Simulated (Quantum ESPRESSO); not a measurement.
# Band extrema and thermoelectric coefficients of ZnH2 (invented, CdI2 type), part 4 of 6

How do electrons and holes move in ZnH2 (invented, CdI2 type)? Find the band edges, their curvature and the transport coefficients against doping.

Quantum ESPRESSO 7.5; DFT PBEsol, scalar-relativistic, plane waves, GBRV ultrasoft pseudopotentials.

So far, gap on the ground-state mesh (eV): step 2 (a first look on a coarse mesh) 1.67; step 3 (relaxing the structure) 1.72. The relaxed cell has a = 2.739, c = 4.262 Å (conventional setting).

### Step 5. Band mesh and path

Transport needs the bands over the whole zone. They are solved at fixed density on 18×18×10 points, with empty bands.

Input file nscf.in:

```
 &control
  verbosity = 'high'
    calculation='nscf',
    prefix='x',
    outdir='./tmp',
    pseudo_dir='./pseudo',
 /
 &system
  nbnd = 20
    ibrav=0,
    nat=3,
    ntyp=2,
    ecutwfc=45.0,
    ecutrho=270.0,
    occupations='fixed',
 /
 &electrons
  diago_full_acc = .true.
  diago_thr_init = 1.0d-9
    conv_thr=1.0d-12,
    mixing_beta=0.7,
    electron_maxstep=100,
 /
ATOMIC_SPECIES
 Zn     65.3800  Zn.upf
 H       1.0080  H.upf
CELL_PARAMETERS angstrom
     2.738822204    0.000000000    0.000000000
    -1.369411102    2.371889605    0.000000000
     0.000000000    0.000000000    4.262202434
ATOMIC_POSITIONS crystal
 Zn     0.000000000   0.000000000   0.000000000
 H      0.333333333   0.666666667   0.231082425
 H      0.666666667   0.333333333   0.768917575
K_POINTS automatic
 18 18 10 0 0 0
```

Command:

```bash
OMP_NUM_THREADS=1 mpirun -n 4 pw.x -nk 4 -in nscf.in > nscf.out
```

What it wrote:

```text
[banner, memory and clock lines left out]
Program PWSCF v.7.5

     Atomic positions and unit cell read from directory:
     ./tmp/x.save/

     Message from routine setup:
     using ibrav=0 with symmetry is DISCOURAGED, use correct ibrav instead

     G-vector sticks info

     bravais-lattice index     =            0
     lattice parameter (alat)  =       5.1756  a.u.
     unit-cell volume          =     186.8482 (a.u.)^3
     number of atoms/cell      =            3
     number of atomic types    =            2
     number of electrons       =        22.00
     number of Kohn-Sham states=           20
     kinetic-energy cutoff     =      45.0000  Ry
     charge density cutoff     =     270.0000  Ry
     Exchange-correlation= SLA  PW   PSX  PSC
                           (   1   4  10   8   0   0   0)

     celldm(1)=   5.175624  celldm(2)=   0.000000  celldm(3)=   0.000000
     celldm(4)=   0.000000  celldm(5)=   0.000000  celldm(6)=   0.000000

     crystal axes: (cart. coord. in units of alat)
               a(1) = (   1.000000   0.000000   0.000000 )
               a(2) = (  -0.500000   0.866025   0.000000 )
               a(3) = (   0.000000   0.000000   1.556217 )

     reciprocal axes: (cart. coord. in units 2 pi/alat)
               b(1) = (  1.000000  0.577350 -0.000000 )
               b(2) = (  0.000000  1.154701  0.000000 )
               b(3) = (  0.000000 -0.000000  0.642584 )

     PseudoPot. # 1 for Zn read from file:
     ./pseudo/Zn.upf
     Pseudo is Ultrasoft, Zval = 20.0
     Using radial grid of  943 points,  6 beta functions with:
                l(1) =   0
                l(2) =   0
                l(3) =   1
                l(4) =   1
                l(5) =   2
                l(6) =   2
     Q(r) pseudized with  8 coefficients,  rinner =    1.100   1.100   1.100
                                                       1.100   1.100

     PseudoPot. # 2 for H  read from file:
     ./pseudo/H.upf
     Pseudo is Ultrasoft, Zval =  1.0
     Using radial grid of  615 points,  2 beta functions with:
                l(1) =   0
                l(2) =   0
     Q(r) pseudized with  8 coefficients,  rinner =    0.700

     atomic species   valence    mass     pseudopotential
     Zn               20.00    65.38000     Zn( 1.00)
     H                 1.00     1.00800     H ( 1.00)

     12 Sym. Ops., with inversion, found

   Cartesian axes

     site n.     atom                  positions (alat units)
         1        Zn     tau(   1) = (   0.0000000   0.0000000   0.0000000  )
         2        H      tau(   2) = (  -0.0000000   0.5773503   0.3596145  )
         3        H      tau(   3) = (   0.5000000   0.2886751   1.1966028  )

   Crystallographic axes

     site n.     atom                  positions (cryst. coord.)
         1        Zn     tau(   1) = (  0.0000000  0.0000000  0.0000000  )
         2        H      tau(   2) = (  0.3333333  0.6666667  0.2310824  )
         3        H      tau(   3) = (  0.6666667  0.3333333  0.7689176  )

     number of k points=   330
                       cart. coord. in units 2pi/alat
        k(    1) = (   0.0000000   0.0000000   0.0000000), wk =   0.0006173
        k(    2) = (   0.0000000   0.0000000   0.0642584), wk =   0.0012346
        k(    3) = (   0.0000000   0.0000000   0.1285168), wk =   0.0012346
        k(    4) = (   0.0000000   0.0000000   0.1927751), wk =   0.0012346
        k(    5) = (   0.0000000   0.0000000   0.2570335), wk =   0.0012346
        k(    6) = (   0.0000000   0.0000000  -0.3212919), wk =   0.0006173
        [...]

                       cryst. coord.
        k(    1) = (   0.0000000   0.0000000   0.0000000), wk =   0.0006173
        k(    2) = (   0.0000000   0.0000000   0.1000000), wk =   0.0012346
        k(    3) = (   0.0000000   0.0000000   0.2000000), wk =   0.0012346
        k(    4) = (   0.0000000   0.0000000   0.3000000), wk =   0.0012346
        k(    5) = (   0.0000000   0.0000000   0.4000000), wk =   0.0012346
        k(    6) = (   0.0000000   0.0000000  -0.5000000), wk =   0.0006173
        [...]

     Dense  grid:    14053 G-vectors     FFT dimensions: (  27,  27,  45)

     Smooth grid:     7571 G-vectors     FFT dimensions: (  24,  24,  36)

     Dynamical RAM for                 wfc:       0.29 MB

     Dynamical RAM for     wfc (w. buffer):       0.29 MB

     Dynamical RAM for           str. fact:       0.43 MB

     Dynamical RAM for           local pot:       0.00 MB

     Dynamical RAM for          nlocal pot:       0.32 MB

     Dynamical RAM for                qrad:       2.64 MB

     Dynamical RAM for          rho,v,vnew:       1.39 MB

     Dynamical RAM for           G-vectors:       0.86 MB

     Dynamical RAM for          h,s,v(r/c):       0.07 MB

     Dynamical RAM for          <psi|beta>:       0.01 MB

     Dynamical RAM for                 psi:       0.58 MB

     Dynamical RAM for                hpsi:       0.58 MB

     Dynamical RAM for                spsi:       0.58 MB

     Dynamical RAM for      wfcinit/wfcrot:       0.59 MB

     Dynamical RAM for           addusdens:      10.24 MB

     The potential is recalculated from file :
     ./tmp/x.save/charge-density

     Starting wfcs are   15 randomized atomic wfcs +    5 random wfcs

     Band Structure Calculation
     Davidson diagonalization with overlap

     Computing kpt #:     1  of    83 on this pool

     Computing kpt #:     2  of    83 on this pool

     Computing kpt #:     3  of    83 on this pool

     Computing kpt #:     4  of    83 on this pool

     Computing kpt #:     5  of    83 on this pool

     Computing kpt #:     6  of    83 on this pool

     Computing kpt #:     7  of    83 on this pool

     Computing kpt #:     8  of    83 on this pool

     Computing kpt #:     9  of    83 on this pool

     Computing kpt #:    10  of    83 on this pool

     Computing kpt #:    11  of    83 on this pool

     Computing kpt #:    12  of    83 on this pool

     Computing kpt #:    13  of    83 on this pool

     Computing kpt #:    14  of    83 on this pool

     Computing kpt #:    15  of    83 on this pool

     Computing kpt #:    16  of    83 on this pool

[...]
Computing kpt #:    76  of    83 on this pool

     Computing kpt #:    77  of    83 on this pool

     Computing kpt #:    78  of    83 on this pool

     Computing kpt #:    79  of    83 on this pool

     Computing kpt #:    80  of    83 on this pool

     Computing kpt #:    81  of    83 on this pool

     Computing kpt #:    82  of    83 on this pool

     Computing kpt #:    83  of    83 on this pool

     ethr =  1.00E-09,  avg # of iterations = 18.6

     End of band structure calculation

          k = 0.0000 0.0000 0.0000 (   965 PWs)   bands (ev):

  -119.3555 -73.6848 -73.6706 -73.6706  -4.3390  -0.8655  -0.8425  -0.8425
    -0.3763  -0.3763   2.5305   9.8202  19.5466  20.8948  23.3786  23.3786
    25.4044  25.4044  29.9430  30.5436

          k = 0.0000 0.0000 0.0643 (   965 PWs)   bands (ev):

  -119.3555 -73.6848 -73.6707 -73.6707  -4.3010  -0.8539  -0.8424  -0.8424
    -0.3767  -0.3767   2.3101  10.1983  19.5409  20.7973  23.4187  23.4187
    25.4532  25.4532  28.4207  30.7424

          k = 0.0000 0.0000 0.1285 (   959 PWs)   bands (ev):

  -119.3555 -73.6847 -73.6707 -73.6707  -4.1966  -0.8422  -0.8422  -0.8166
    -0.3774  -0.3774   1.7769  11.2051  19.4047  20.5928  23.5281  23.5281
    25.5927  25.5927  26.5432  29.9444

          k = 0.0000 0.0000 0.1928 (   965 PWs)   bands (ev):

  -119.3555 -73.6847 -73.6707 -73.6707  -4.0560  -0.8420  -0.8420  -0.7469
    -0.3783  -0.3783   1.1604  12.6119  18.7766  20.5602  23.6736  23.6736
    24.9119  25.7965  25.7965  29.3013

     [... levels at further points cut ...]
          k =-0.2778 0.5453-0.2570 (   948 PWs)   bands (ev):

  -119.3535 -73.6869 -73.6831 -73.6822  -1.5489  -1.2449  -0.8637  -0.6779
    -0.4104   3.5934   4.9834   8.4241  10.5441  11.6323  12.8064  22.0536
    23.3596  25.7558  27.0701  28.5726

     highest occupied, lowest unoccupied level (ev):     5.8026    7.5273

     XML data file, pseudopotentials, collected wavefunctions
```

Run time: 11 s. Hardware: 4 MPI ranks of Arm Neoverse V1, shared host; peak memory 0.08 GiB; 43 s of CPU time.

This step gave:

```yaml
gap_on_the_band_mesh: 1.725 eV
```

### Step 6. Bands along a path

Eigenvalues along a path through the zone show the dispersion between the points of the mesh.

A path through the symmetry points, for the eye.

bands.in, as its differences from nscf.in of step 5:

```diff
@@ -2,3 +2,3 @@
   verbosity = 'high'
-    calculation='nscf',
+    calculation='bands',
     prefix='x',
@@ -34,3 +34,12 @@
  H      0.666666667   0.333333333   0.768917575
-K_POINTS automatic
- 18 18 10 0 0 0
+K_POINTS crystal
+ 75
+   0.000000000  0.000000000  0.000000000 1
+   0.062500000  0.000000000  0.000000000 1
+   0.125000000  0.000000000  0.000000000 1
+   0.187500000  0.000000000  0.000000000 1
+   0.250000000  0.000000000  0.000000000 1
+   0.312500000  0.000000000  0.000000000 1
+   0.375000000  0.000000000  0.000000000 1
+   0.437500000  0.000000000  0.000000000 1
+      [... 67 more points cut here ...]
```

Command:

```bash
OMP_NUM_THREADS=1 mpirun -n 4 pw.x -nk 4 -in bands.in > bands.out
```

What it wrote:

```text
[banner, memory and clock lines left out]
Program PWSCF v.7.5

     Atomic positions and unit cell read from directory:
     ./tmp/x.save/

     Message from routine setup:
     using ibrav=0 with symmetry is DISCOURAGED, use correct ibrav instead

     G-vector sticks info

     bravais-lattice index     =            0
     lattice parameter (alat)  =       5.1756  a.u.
     unit-cell volume          =     186.8482 (a.u.)^3
     number of atoms/cell      =            3
     number of atomic types    =            2
     number of electrons       =        22.00
     number of Kohn-Sham states=           20
     kinetic-energy cutoff     =      45.0000  Ry
     charge density cutoff     =     270.0000  Ry
     Exchange-correlation= SLA  PW   PSX  PSC
                           (   1   4  10   8   0   0   0)

     celldm(1)=   5.175624  celldm(2)=   0.000000  celldm(3)=   0.000000
     celldm(4)=   0.000000  celldm(5)=   0.000000  celldm(6)=   0.000000

     crystal axes: (cart. coord. in units of alat)
               a(1) = (   1.000000   0.000000   0.000000 )
               a(2) = (  -0.500000   0.866025   0.000000 )
               a(3) = (   0.000000   0.000000   1.556217 )

     reciprocal axes: (cart. coord. in units 2 pi/alat)
               b(1) = (  1.000000  0.577350 -0.000000 )
               b(2) = (  0.000000  1.154701  0.000000 )
               b(3) = (  0.000000 -0.000000  0.642584 )

     PseudoPot. # 1 for Zn read from file:
     ./pseudo/Zn.upf
     Pseudo is Ultrasoft, Zval = 20.0
     Using radial grid of  943 points,  6 beta functions with:
                l(1) =   0
                l(2) =   0
                l(3) =   1
                l(4) =   1
                l(5) =   2
                l(6) =   2
     Q(r) pseudized with  8 coefficients,  rinner =    1.100   1.100   1.100
                                                       1.100   1.100

     PseudoPot. # 2 for H  read from file:
     ./pseudo/H.upf
     Pseudo is Ultrasoft, Zval =  1.0
     Using radial grid of  615 points,  2 beta functions with:
                l(1) =   0
                l(2) =   0
     Q(r) pseudized with  8 coefficients,  rinner =    0.700

     atomic species   valence    mass     pseudopotential
     Zn               20.00    65.38000     Zn( 1.00)
     H                 1.00     1.00800     H ( 1.00)

     12 Sym. Ops., with inversion, found

   Cartesian axes

     site n.     atom                  positions (alat units)
         1        Zn     tau(   1) = (   0.0000000   0.0000000   0.0000000  )
         2        H      tau(   2) = (  -0.0000000   0.5773503   0.3596145  )
         3        H      tau(   3) = (   0.5000000   0.2886751   1.1966028  )

   Crystallographic axes

     site n.     atom                  positions (cryst. coord.)
         1        Zn     tau(   1) = (  0.0000000  0.0000000  0.0000000  )
         2        H      tau(   2) = (  0.3333333  0.6666667  0.2310824  )
         3        H      tau(   3) = (  0.6666667  0.3333333  0.7689176  )

     number of k points=    75
                       cart. coord. in units 2pi/alat
        k(    1) = (   0.0000000   0.0000000   0.0000000), wk =   0.0266667
        k(    2) = (   0.0625000   0.0360844   0.0000000), wk =   0.0266667
        k(    3) = (   0.1250000   0.0721688   0.0000000), wk =   0.0266667
        k(    4) = (   0.1875000   0.1082532   0.0000000), wk =   0.0266667
        k(    5) = (   0.2500000   0.1443376   0.0000000), wk =   0.0266667
        k(    6) = (   0.3125000   0.1804220   0.0000000), wk =   0.0266667
        [...]

                       cryst. coord.
        k(    1) = (   0.0000000   0.0000000   0.0000000), wk =   0.0266667
        k(    2) = (   0.0625000   0.0000000   0.0000000), wk =   0.0266667
        k(    3) = (   0.1250000   0.0000000   0.0000000), wk =   0.0266667
        k(    4) = (   0.1875000   0.0000000   0.0000000), wk =   0.0266667
        k(    5) = (   0.2500000   0.0000000   0.0000000), wk =   0.0266667
        k(    6) = (   0.3125000   0.0000000   0.0000000), wk =   0.0266667
        [...]

     Dense  grid:    14053 G-vectors     FFT dimensions: (  27,  27,  45)

     Smooth grid:     7571 G-vectors     FFT dimensions: (  24,  24,  36)

     Dynamical RAM for                 wfc:       0.29 MB

     Dynamical RAM for     wfc (w. buffer):       0.29 MB

     Dynamical RAM for           str. fact:       0.43 MB

     Dynamical RAM for           local pot:       0.00 MB

     Dynamical RAM for          nlocal pot:       0.32 MB

     Dynamical RAM for                qrad:       2.64 MB

     Dynamical RAM for          rho,v,vnew:       1.39 MB

     Dynamical RAM for           G-vectors:       0.86 MB

     Dynamical RAM for          h,s,v(r/c):       0.07 MB

     Dynamical RAM for          <psi|beta>:       0.01 MB

     Dynamical RAM for                 psi:       0.58 MB

     Dynamical RAM for                hpsi:       0.58 MB

     Dynamical RAM for                spsi:       0.58 MB

     Dynamical RAM for      wfcinit/wfcrot:       0.59 MB

     Dynamical RAM for           addusdens:      10.24 MB

     The potential is recalculated from file :
     ./tmp/x.save/charge-density

     Starting wfcs are   15 randomized atomic wfcs +    5 random wfcs

     Band Structure Calculation
     Davidson diagonalization with overlap

     Computing kpt #:     1  of    19 on this pool

     Computing kpt #:     2  of    19 on this pool

     Computing kpt #:     3  of    19 on this pool

     Computing kpt #:     4  of    19 on this pool

     Computing kpt #:     5  of    19 on this pool

     Computing kpt #:     6  of    19 on this pool

     Computing kpt #:     7  of    19 on this pool

     Computing kpt #:     8  of    19 on this pool

     Computing kpt #:     9  of    19 on this pool

     Computing kpt #:    10  of    19 on this pool

     Computing kpt #:    11  of    19 on this pool

     Computing kpt #:    12  of    19 on this pool

     Computing kpt #:    13  of    19 on this pool

     Computing kpt #:    14  of    19 on this pool

     Computing kpt #:    15  of    19 on this pool

     Computing kpt #:    16  of    19 on this pool

     Computing kpt #:    17  of    19 on this pool

     Computing kpt #:    18  of    19 on this pool

     Computing kpt #:    19  of    19 on this pool

     ethr =  1.00E-09,  avg # of iterations = 19.8

     End of band structure calculation

          k = 0.0000 0.0000 0.0000 (   965 PWs)   bands (ev):

  -119.3555 -73.6848 -73.6706 -73.6706  -4.3390  -0.8655  -0.8425  -0.8425
    -0.3763  -0.3763   2.5305   9.8202  19.5466  20.8948  23.3786  23.3786
    25.4044  25.4044  29.9430  30.5436

          k = 0.0625 0.0361 0.0000 (   965 PWs)   bands (ev):

  -119.3554 -73.6847 -73.6715 -73.6709  -4.2354  -0.8736  -0.8492  -0.8177
    -0.4390  -0.3808   2.6935   9.9038  18.9586  20.0985  22.4577  22.9370
    26.4538  26.7584  29.4970  30.1408

          k = 0.1250 0.0722 0.0000 (   963 PWs)   bands (ev):

  -119.3552 -73.6845 -73.6737 -73.6714  -3.9286  -0.9664  -0.8044  -0.7465
    -0.5767  -0.3933   3.1351  10.1557  17.1274  18.8814  21.0888  22.6194
    26.9951  28.0832  28.9875  29.7975

          k = 0.1875 0.1083 0.0000 (   959 PWs)   bands (ev):

  -119.3549 -73.6841 -73.6770 -73.6723  -3.4351  -1.1045  -0.7531  -0.6956
    -0.6387  -0.4111   3.7651  10.5780  14.8228  17.7298  19.8169  22.1292
    25.1468  27.2880  28.6625  30.3409

     [... levels at further points cut ...]
          k = 0.3333 0.5774 0.0000 (   954 PWs)   bands (ev):

  -119.3535 -73.6852 -73.6852 -73.6822  -1.3971  -1.3971  -0.7588  -0.7588
    -0.4523   4.1535   4.1535   7.5273  13.3772  13.3772  14.3234  17.8408
    17.8408  19.8930  32.1709  32.1709

     XML data file, pseudopotentials, collected wavefunctions
```

Wall time 3.3 s (4 MPI ranks); peak memory 0.08 GiB; 13 s of CPU time.

Electronic bands along the path, in eV, zero at the Fermi or highest occupied level of the dense run; v1 is the highest filled band, c1 the lowest empty one:

```csv
point,v2,v1,c1,c2,c3,c4
Γ,-6.18,-3.27,4.02,13.74,15.09,17.58
halfway,-6.23,-1.31,5.37,6.79,10.69,12.92
M,-4.65,-1.39,4.31,5.40,9.27,10.82
halfway,-3.58,-1.20,3.52,6.09,7.85,9.70
K,-1.65,-1.65,1.73,7.58,7.58,8.52
halfway,-6.07,-0.83,5.82,7.11,7.25,12.70
Γ,-6.18,-3.27,4.02,13.74,15.09,17.58
halfway,-6.18,-4.34,6.07,13.37,14.74,17.80
A,-6.18,-5.37,9.86,10.46,15.02,17.60
halfway,-6.21,-3.14,6.83,8.65,12.19,13.43
L,-4.24,-1.02,2.76,2.99,11.29,12.44
halfway,-3.20,-0.87,2.90,3.67,7.02,9.53
H,-1.34,-1.34,2.49,5.45,5.45,5.67
halfway,-5.92,-2.60,6.84,7.31,10.00,12.37
A,-6.18,-5.37,9.86,10.46,15.02,17.60
jump to L,-4.24,-1.02,2.76,2.99,11.29,12.44
halfway,-4.45,-1.22,3.34,4.14,10.68,11.04
M,-4.65,-1.39,4.31,5.40,9.27,10.82
jump to H,-1.34,-1.34,2.49,5.45,5.45,5.67
halfway,-1.50,-1.50,2.04,6.31,6.31,6.94
K,-1.65,-1.65,1.73,7.58,7.58,8.52
```

The electronic bands as a text plot (rows in eV, shown from -6.2 to 5.7 only):

```
    5.4 |   +   ++     +                +     ++  +         +
    4.9 |  + +          + ++           +      +            +
    4.4 | +     ++          +  +                ++          +
    3.9 |+    ++  +          ++          +   +   +        ++
    3.4 |              +                +   +            ++
    2.9 |          +                      ++++  +        +
    2.4 |           + +                  +    ++             +
    1.9 |            +                                        +++
    1.5 |
    1.0 |
    0.5 |
    0.0 |              **
   -0.5 |    **       *                         **
   -1.0 |      *   **    *               ******          **
   -1.5 |   *   ***  *    **            *      *  *        ******
   -2.0 |  *                                  *
   -2.5 | *         *       *          *        *  *
   -3.0 |*         *  *      *        *      *
   -3.5 |                     **            *       *
   -4.0 |         *                  *    **     *
   -4.5 |       **     *        *   *    *           **  ****
   -5.0 |      *                 * *              *    *
   -5.5 |               *         *     *               *
   -6.0 |******          ***************           ******
         Γ      M    K        Γ   A       L    H       A|L M|H  K
```

On this path the gap is indirect, 1.74 eV, with the valence top between K and Γ and the conduction bottom at K. The least direct gap is 2.92 eV.

(Part 4 of 6 ends here.)

[Launcher and loader lines and one remark on files are left out of these logs.]

[Logs are printed without paths, hosts, clocks, repeated set-up lines and the standing remarks that a program may print on its own settings, such as how far it seeks lower states.]

[Hosts, paths, dates, database ids (printed as entryN), source tags and the programs' standing remarks are cut or masked in the printed files.]
